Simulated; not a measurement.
# SnGe monolayer under uniaxial strain along a, the zigzag direction, with the width clamped, part 2 of 3

Aim: how do the optical modes of SnGe monolayer shift and split under this strain?

DFT PBEsol, scalar-relativistic, plane waves, PAW; PAW set soft_1.

So far: The starting structure; Bringing the structure to rest.

### 3. Tight relaxation

Phonons need small forces and stress, so the relaxation is finished with tight tolerances on 9×9×1 k points.

The input, input.yaml:

```yaml
crystal:
  lattice:
    - [4.299552557, 0.0, 0.0]
    - [-2.1497762785, 3.7235217393, 0.0]
    - [0.0, 0.0, 25.3]
  atoms:
    - { symbol: Ge, position: [0.3333333333, 0.6666666667, 0.410026041] }
    - { symbol: Sn, position: [0.6666666667, 0.3333333333, 0.380487793] }
  periodic: [true, true, false]
kpoints:
  mp_grid: { grid: [9, 9, 1] }
hamiltonian:
  xc: pbesol
  pseudopotentials: { kind: paw, paw: { folder: soft_1 }, xc_functional: pbe }
scf:
  occupations: { method: gaussian, width: 0.01 }
output:
  forces: true
  stress: true
  eigenvalues: true
  write_density: true
  write_potential: true
  elf: true
  volumetric_format: npy
relax:
  adjacent_minimum: "off"
  f_tol: 0.001
  max_steps: 60
  cell: { stress_2d_tol: 0.002 }
```

Command:

```
> dft run input.yaml --threads 4 --pin off --max-ram 16384MiB --backend cpu --events-out ev --progress --plain --runs-dir out
```

Numbers of over 12 decimals in the logs are rounded to 6 here.

The program printed:

```text
[...]
Crystal: 2 atoms, lattice volume = 405.040 Å³
Basis set: ecut = 420 eV, 7903 PW (Γ), exchange–correlation on 60×60×360 points (8 copies of the dense FFT grid, shifted against one another)
Bands: 18, of which v1, the nominal top of the filled ones, is band 14 counted from 1 (13 counted from 0)
Symmetry: 6 space group operations
[...]
k-points: 12 of 81 (time reversal used)
[...]
k-point 11: bands = [... 10 lower, -12.4735, -11.5765, -7.7406, -4.5207, -4.3037, -0.3662, 1.1136, 1.1809]
--- Relaxed structure (2 steps of the walk, 2 accepted, 1 SCFs on fresh bases) ---
[...]
cell:  # Å, volume = 405.0380 Å³
    - [4.299543, 0, 0]
    - [-2.149772, 3.723514, 0]
    - [0, 0, 25.3]
  atoms:
    - { symbol: Ge, position: [0.333333, 0.666667, 0.410037] }
    - { symbol: Sn, position: [0.666667, 0.333333, 0.380477] }
[key lines of the parts left out:]
SCF converged after 11 iterations
Free energy (F): -10202.176143 eV
Fermi energy:    -4.412238 eV
P = ½ c Tr σ = 0.0002 N/m
```

The job ended after 11 s (4 threads of Arm Neoverse V1, shared host; peak memory 0.66 GiB; 39 s of CPU time).

Little changed from the start: no atom moved by 0.005 Å and no cell edge by 0.1 %.

Electrostatic potential energy in the ac plane at fractional y = 0.333, with atoms of Sn within 0.2 Å of it. With pseudopotentials it is smooth inside the atoms' cores, unlike the true potential.

Ten even steps from '0' (-13 eV) to '9' (0 eV), each cell a mean:
```
99999999999999
99999999999999
99999999999999
99999999999999
99999999999999
99999999999999
99999999999999
99999999999999
99999999999999
99999999999999
99999999999999
99999999999999
99999999999999
87777775444577
66666400364003
88998631111125
99999998888889
99999999999999
99999999999999
99999999999999
99999999999999
99999999999999
99999999999999
99999999999999
```
Columns run along a (4.3 Å; values clipped at the 3rd and 97th percentile), rows up along c (25.3 Å). Atoms in or near the plane, at fractional coordinates: Sn at (0.67, 0.38).

ELF in the ac plane at fractional y = 0.333, with atoms of Sn within 0.2 Å of it. It is the smooth field of the valence electrons, not physical close to the nuclei.

Values, 24 rows by 14 columns, each cell a mean:
```
0.00 0.00 0.00 0.00 0.00 0.00 0.00 0.00 0.00 0.00 0.00 0.00 0.00 0.00
0.00 0.00 0.00 0.00 0.00 0.00 0.00 0.00 0.00 0.00 0.00 0.00 0.00 0.00
0.00 0.00 0.00 0.00 0.00 0.00 0.00 0.00 0.00 0.00 0.00 0.00 0.00 0.00
0.00 0.00 0.00 0.00 0.00 0.00 0.00 0.00 0.00 0.00 0.00 0.00 0.00 0.00
0.00 0.00 0.00 0.00 0.00 0.00 0.00 0.00 0.00 0.00 0.00 0.00 0.00 0.00
0.00 0.00 0.00 0.00 0.00 0.00 0.00 0.00 0.00 0.00 0.00 0.00 0.00 0.00
0.00 0.00 0.00 0.00 0.00 0.00 0.00 0.00 0.00 0.00 0.00 0.00 0.00 0.00
0.00 0.00 0.00 0.00 0.00 0.00 0.00 0.00 0.00 0.00 0.00 0.00 0.00 0.00
0.00 0.00 0.00 0.00 0.00 0.00 0.00 0.00 0.00 0.00 0.00 0.00 0.00 0.00
0.00 0.00 0.00 0.00 0.00 0.00 0.00 0.00 0.00 0.00 0.00 0.00 0.00 0.00
0.00 0.00 0.00 0.00 0.00 0.00 0.00 0.00 0.00 0.00 0.00 0.00 0.00 0.00
0.02 0.02 0.03 0.03 0.02 0.02 0.01 0.01 0.01 0.01 0.01 0.01 0.01 0.01
0.20 0.24 0.26 0.25 0.22 0.17 0.13 0.11 0.10 0.09 0.09 0.10 0.12 0.15
0.50 0.51 0.51 0.51 0.50 0.46 0.39 0.30 0.27 0.25 0.26 0.28 0.36 0.44
0.52 0.47 0.41 0.44 0.51 0.48 0.36 0.21 0.09 0.05 0.07 0.17 0.31 0.43
0.42 0.29 0.21 0.25 0.39 0.48 0.44 0.35 0.27 0.23 0.25 0.33 0.42 0.48
0.17 0.09 0.05 0.07 0.14 0.27 0.38 0.46 0.49 0.50 0.50 0.47 0.41 0.31
0.02 0.01 0.01 0.01 0.01 0.03 0.05 0.08 0.10 0.11 0.11 0.09 0.06 0.04
0.00 0.00 0.00 0.00 0.00 0.00 0.00 0.00 0.00 0.00 0.00 0.00 0.00 0.00
0.00 0.00 0.00 0.00 0.00 0.00 0.00 0.00 0.00 0.00 0.00 0.00 0.00 0.00
0.00 0.00 0.00 0.00 0.00 0.00 0.00 0.00 0.00 0.00 0.00 0.00 0.00 0.00
0.00 0.00 0.00 0.00 0.00 0.00 0.00 0.00 0.00 0.00 0.00 0.00 0.00 0.00
0.00 0.00 0.00 0.00 0.00 0.00 0.00 0.00 0.00 0.00 0.00 0.00 0.00 0.00
0.00 0.00 0.00 0.00 0.00 0.00 0.00 0.00 0.00 0.00 0.00 0.00 0.00 0.00
```
Columns run along a (4.3 Å), rows up along c (25.3 Å). Atoms in or near the plane, at fractional coordinates: Sn at (0.67, 0.38).

Valence density in the ac plane at fractional y = 0.333, with atoms of Sn within 0.2 Å of it. It is the smooth field of the valence electrons, not physical close to the nuclei.

Ten steps, logarithmic in the rise over the least value, from '_' (0.00 × 1e0 e/Å³) to '@' (7.76 × 1e0 e/Å³), each cell a mean:
```
____________________________
____________________________
____________________________
____________________________
____________________________
____________________________
____________________________
____________________________
____________________________
____________________________
____________________________
____________________________
____________________________
....::::....::::::::::::::..
::::::::::--==##@@@@@@##++--
..........::--++######++--::
________________......______
____________________________
____________________________
____________________________
____________________________
____________________________
____________________________
____________________________
```
Columns run along a (4.3 Å), rows up along c (25.3 Å). Atoms in or near the plane, at fractional coordinates: Sn at (0.67, 0.38).

The largest force component left is 0.75 meV/Å, within the tolerances set.

### 4. Zone-centre response at rest

The force constants come from the linear response of the density to a displacement.

The modes at rest are the reference of the series.

input.yaml, the sections that differ from step 3:

```yaml
crystal:
  lattice:
    - [4.2995433708, 0.0, 0.0]
    - [-2.1497716854, 3.7235137838, 0.0]
    - [0.0, 0.0, 25.3]
  atoms:
    - { symbol: Ge, position: [0.3333333333, 0.6666666667, 0.4100368925] }
    - { symbol: Sn, position: [0.6666666667, 0.3333333333, 0.3804769415] }
  periodic: [true, true, false]
output:
  eigenvalues: true
phonons:
  method: dfpt
# kpoints, hamiltonian, scf: as in step 3
# relax: removed
```

The program printed:

```text
[...]
Crystal: 2 atoms, lattice volume = 405.038 Å³
Basis set: ecut = 420 eV, 7903 PW (Γ), exchange–correlation on 60×60×360 points (8 copies of the dense FFT grid, shifted against one another)
Bands: 18, of which v1, the nominal top of the filled ones, is band 14 counted from 1 (13 counted from 0)
Symmetry: 6 space group operations
k-points: 25 of 81 (irreducible under 2 space group operations, time reversal used)
[...]
SCF iter  11: F=-10202.176143 eV  HF=-10202.176143 eV  |F-HF|=6.55e-11  |Δ(HF+E_count)|=  3.13e-10  Δρ=1.48e-8  dr2=6.18e-13  ethr=1.00e-12  ⟨swp⟩=11.8  Hψ=2887  notcnv=0
SCF 1 converged in 11 iterations: F = -10202.176143 eV  dr2 = 6.18e-13
[...]
DFPT response loops at Γ: preconditioner auto → none (the input reference at scf.mixing.eps_inf says where Resta's filter doesn't serve); β = 0.50; Broyden in place of MSR1
SCF converged after 11 iterations
Free energy (F): -10202.176143 eV
[...]
Internal energy: -10202.176143 eV  (E = F + TS)
E sigma→0 (E₀):  -10202.176143 eV
Fermi energy:    -4.412238 eV
[...]
--- Band table (eV; the first three rows and the last of 25) ---
  k-point 0: bands = [... 10 lower, -14.8322, -7.7243, -4.7224, -4.7224, -4.0279, -2.1616, -0.7518, -0.7518]
  k-point 1: bands = [... 10 lower, -14.7107, -7.8588, -5.8297, -4.9722, -2.9388, -2.1133, -0.8737, -0.3076]
  k-point 2: bands = [... 10 lower, -14.3525, -8.6722, -6.3243, -5.4665, -2.7005, -2.1622, -0.3012, 0.3112]
  k-point 24: bands = [... 10 lower, -13.4579, -10.3598, -6.9733, -5.6376, -3.1421, -0.6374, -0.2294, 0.5343]
--- Phonons (Γ-DFPT): 4 representative perturbations + reference, on 25 of 81 k-points (Σ response iterations 14) ---
  k mesh reduced under 2 symmetry operations, with k and −k counted as one. Each operation leaves every solved perturbation unchanged. A smaller set is not used because it would not reduce the number of displacements times k-points to solve
  ASR residual: 6.466e-5 → 0.000e0 eV/Å²; symmetrization residual: 1.856e-5 eV/Å²
  ASR residual per site (eV/Å²): 3.08e-5 6.47e-5
  Γ frequencies (cm⁻¹): 0.00 0.00 0.00 142.59 235.22 235.22
  non-analytic LO–TO correction: not included (Born effective charges unavailable; polar crystals: no LO–TO splitting at Γ)
```

It took 26 s on 4 threads; peak memory 1.2 GiB.

Numbers from this step:

| Item | Value |
| --- | --- |
| sum-rule residual before enforcement | 6.47e-5 eV/Å² |
| point group | 3m |
| highest optical mode at the zone centre (no LO-TO term) | 235.2 cm⁻¹ |
| lowest optical zone-centre mode | 142.6 cm⁻¹ |

Without the LO-TO term. Patterns of degenerate modes are one choice out of their space. The modes at Γ (shares of kinetic energy by element, %):

```csv
mode,frequency (cm⁻¹),symmetry,Ge %,Sn %
1,0.0,acoustic,38,62
2,0.0,acoustic,38,62
3,0.0,acoustic,38,62
4,142.6,A1,62,38
5,235.2,E,62,38
6,235.2,E,62,38
```

Displacements in mode 4 (142.6 cm⁻¹), the largest set to 1:
```
Ge1  0.00  0.00  1.00
Sn2  0.00  0.00 -0.61
```

Displacements in mode 6 (235.2 cm⁻¹), the largest set to 1:
```
Ge1  1.00  0.00  0.00
Sn2 -0.61  0.00  0.00
```

Before it was imposed, the acoustic sum rule was missed by 6.5e-5 eV/Å². Small misses are needed for a sound result but don't prove that mesh and cutoff are converged. The lowest optical mode is real, 143 cm⁻¹.

### 5. A member of the series: uniaxial strain of +4 % along a, the zigzag direction, with the width clamped

The cell takes a uniaxial strain of +4 % along a, the zigzag direction, with the width clamped. The cell is held, and the atoms relax in it.

input.yaml, the sections that differ from step 4:

```yaml
crystal:
  lattice:
    - [4.4715251056, 0.0, 0.0]
    - [-2.2357625528, 3.7235137838, 0.0]
    - [0.0, 0.0, 25.3]
  atoms:
    - { symbol: Ge, position: [0.3318079247, 0.6636158495, 0.4095459972] }
    - { symbol: Sn, position: [0.6681920753, 0.3363841505, 0.3809678368] }
  periodic: [true, true, false]
output:
  forces: true
  stress: true
  eigenvalues: true
relax:
  adjacent_minimum: "off"
  f_tol: 0.001
  max_steps: 60
# kpoints, hamiltonian, scf: as in step 4
# phonons: removed
```

The program printed:

```text
[...]
° read free of the cell's end (the report's vacuum.weakly_bound_levels)
--- Relaxed structure (4 steps of the walk, 4 accepted, 0 SCFs on fresh bases) ---
  F+E_penalty+E_count = -10202.14638488 eV   max|allowed force component| = 3.392e-4 eV/Å
  cell:  # Å, volume = 421.2396 Å³
    - [4.4715251056, 0.0, 0.0]
    - [-2.2357625528, 3.7235137838, 0.0]
    - [0.0, 0.0, 25.3]
  atoms:
    - { symbol: Ge, position: [0.331332, 0.662663, 0.409411] }
    - { symbol: Sn, position: [0.668668, 0.337337, 0.381103] }
[key lines of the parts left out:]
SCF converged after 4 iterations
Free energy (F): -10202.146385 eV
Fermi energy:    -4.478378 eV
P = ½ c Tr σ = -0.9938 N/m
```

It took 22 s on 4 threads; peak memory 0.74 GiB; 85 s of CPU time.

No atom moved by 0.005 Å in the relaxation.

This step gave:

```yaml
gap_on_the_k_mesh: 0.07378 eV
area_per_atom: 8.325 Å²
```

The largest force component left is 0.34 meV/Å.

### 6. Zone-centre modes of the member: uniaxial strain of +4 % along a, the zigzag direction, with the width clamped

The zone-centre modes follow for uniaxial strain of +4 % along a, the zigzag direction, with the width clamped.

input.yaml, the sections that differ from step 5:

```yaml
crystal:
  lattice:
    - [4.4715251056, 0.0, 0.0]
    - [-2.2357625528, 3.7235137838, 0.0]
    - [0.0, 0.0, 25.3]
  atoms:
    - { symbol: Ge, position: [0.3313316161, 0.6626632322, 0.4094105915] }
    - { symbol: Sn, position: [0.6686683839, 0.3373367678, 0.3811032425] }
  periodic: [true, true, false]
output:
  eigenvalues: true
phonons:
  method: dfpt
# kpoints, hamiltonian, scf: as in step 5
# relax: removed
```

The program printed:

```text
zone centre: on kpoints.mp_grid the ground state, and the responses unless they are solved on pairs of k-points, stand on 25 of the mesh's 81 k-points, reduced under 2 symmetry operations, with k and −k counted as one. Each operation leaves every solved displacement unchanged or reverses it
[...]
Crystal: 2 atoms, lattice volume = 421.240 Å³
Basis set: ecut = 420 eV, 8271 PW (Γ), exchange–correlation on 60×60×360 points (8 copies of the dense FFT grid, shifted against one another)
Bands: 18, of which v1, the nominal top of the filled ones, is band 14 counted from 1 (13 counted from 0)
Symmetry: 2 space group operations
k-points: 25 of 81 (time reversal used)
[...]
SCF iter  12: F=-10202.146385 eV  HF=-10202.146385 eV  |F-HF|=1.24e-10  |Δ(HF+E_count)|=  1.71e-10  Δρ=2.66e-8  dr2=6.00e-12  ethr=1.00e-12  ⟨swp⟩=8.6  Hψ=3311  notcnv=0
SCF 1 converged in 12 iterations: F = -10202.146385 eV  dr2 = 6.00e-12
[...]
SCF converged after 12 iterations
Free energy (F): -10202.146385 eV
[...]
Internal energy: -10202.146385 eV  (E = F + TS)
E sigma→0 (E₀):  -10202.146385 eV
Fermi energy:    -4.478349 eV
[...]
--- Band table (eV; the first three rows and the last of 25) ---
  k-point 0: bands = [... 10 lower, -14.6827, -7.7091, -5.0140, -4.7480, -4.4419, -2.1000 (-2.1000°), -1.0124, -0.8522]
  k-point 1: bands = [... 10 lower, -14.5627, -7.8868, -5.8284, -5.2584, -3.3574, -2.0710, -0.9913, -0.5700]
  k-point 2: bands = [... 10 lower, -14.2091, -8.7281, -6.2182, -5.7434, -3.1269, -2.1567, -0.4282, 0.3025]
  k-point 24: bands = [... 10 lower, -13.4347, -10.4181, -6.9277, -5.6022, -3.1814, -0.7439, -0.2347, 0.4731]
  ° read free of the cell's end (the report's vacuum.weakly_bound_levels)
[...]
ASR residual: 5.874e-5 → 0.000e0 eV/Å²; symmetrization residual: 1.384e-5 eV/Å²
  ASR residual per site (eV/Å²): 1.96e-5 5.87e-5
  Γ frequencies (cm⁻¹): 0.00 0.00 0.00 139.28 217.89 224.16
[...]
```

Wall time 41 s (4 threads); peak memory 1.2 GiB; 2.6 min of CPU time.

Numbers from this step:

```yaml
sum_rule_residual_before_enforcement: 5.87e-5 eV/Å²
point_group: m
highest_optical_mode_at_the_zone_centre_no_lo_to_term: 224.2 cm⁻¹
lowest_optical_zone_centre_mode: 139.3 cm⁻¹
```

Without the LO-TO term. Patterns of degenerate modes are one choice out of their space. The modes at Γ (shares of kinetic energy by element, %):

```csv
mode,frequency (cm⁻¹),symmetry,Ge %,Sn %
1,0.0,acoustic,38,62
2,0.0,acoustic,38,62
3,0.0,acoustic,38,62
4,139.3,A',62,38
5,217.9,A'',62,38
6,224.2,A',62,38
```

The lowest optical mode is real, 139 cm⁻¹, and the highest lies at 224.2 cm⁻¹.

For the highest optical mode at the zone centre (no LO-TO term), step 4 gave 235 cm⁻¹; this run, with strain 4 %, gives 224 cm⁻¹ (-5 %).

(Part 2 of 3 ends here.)

[Logs are printed without paths, hosts, clocks, repeated set-up lines and the standing remarks that a program may print on its own settings, such as how far it seeks lower states.]

[Hosts, paths, dates, database ids (printed as entryN), source tags and the programs' standing remarks are cut or masked in the printed files.]
